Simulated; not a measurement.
# Calculated records

## SiPb2 (model cell, started as antifluorite): phonons and vibrational spectra

The structure is cubic, space group Fm-3m (No. 225). The conventional cell has a = 6.988 Å, b = 6.988 Å, c = 6.988 Å, α = 90.00°, β = 90.00°, γ = 90.00°. Nearest to Si lie 8 Pb at 3.03 Å. Pb has 4 Si at 3.03 Å nearest. Farther neighbours are not listed.

```xyz
3
Lattice="0.0000 3.4938 3.4938 3.4938 0.0000 3.4938 3.4938 3.4938 0.0000" Properties=species:S:1:pos:R:3 pbc="T T T"
Si    0.0000    0.0000    0.0000
Pb    1.7469    1.7469    1.7469
Pb    5.2408    5.2408    5.2408
```

- method: DFT PBEsol, scalar-relativistic, plane waves, PAW
- program: unnamed code
- settings of one run: cutoff 420 eV, 12×12×12 k-mesh, 4×4×4 q-mesh, Methfessel-Paxton occupations, smearing width 0.15 eV
- cost: 2 runs, 20 min in all on 4 threads of Arm Neoverse V1, shared host (the runs of this entry)
- notes: The structure was built from a prototype and need not be the compound’s stable phase. The program’s warnings: phonon interpolation lacks quadrupole term. With no gap, or one that is small against the smearing, the frequencies hang on the k mesh and the smearing, most of all near Kohn anomalies. Spin-orbit coupling is left out, which can matter for the heavy elements here. The starting cell was built on a prototype and not taken from a measurement, so the phase need not exist. These are harmonic frequencies at zero temperature: anharmonic shifts, linewidths and thermal expansion are left out.
- space group (within 0.01 Å): Fm-3m
- volume per atom: 28.4 Å³
- electronic character: no gap on this mesh
- highest optical mode at the zone centre (no LO-TO term): 170 cm⁻¹
- lowest optical zone-centre mode: 73.0 cm⁻¹
- lowest mode on the q mesh (acoustic modes at Γ apart): 17.0 cm⁻¹
- highest frequency on the path or at a solved wavevector: 187 cm⁻¹
- zero-point energy per atom: 16.6 meV
- heat capacity at 300 K: 24.4 J/(mol atoms K)
- vibrational entropy at 300 K: 52.0 J/(mol atoms K)
- Debye temperature (second moment): 197 K
- imaginary modes on the 4×4×4 q mesh: none

The structure is a minimum as far as tested: no mode is imaginary at the 8 irreducible wavevectors of the 4×4×4 mesh, and the softest away from the acoustic zeros lies at 17 cm⁻¹. The optical modes at Γ span 73 to 170 cm⁻¹.

[Logs are printed without paths, hosts, clocks, repeated set-up lines and the standing remarks that a program may print on its own settings, such as how far it seeks lower states.]

[Hosts, paths, dates, database ids (printed as entryN), source tags and the programs' standing remarks are cut or masked in the printed files.]
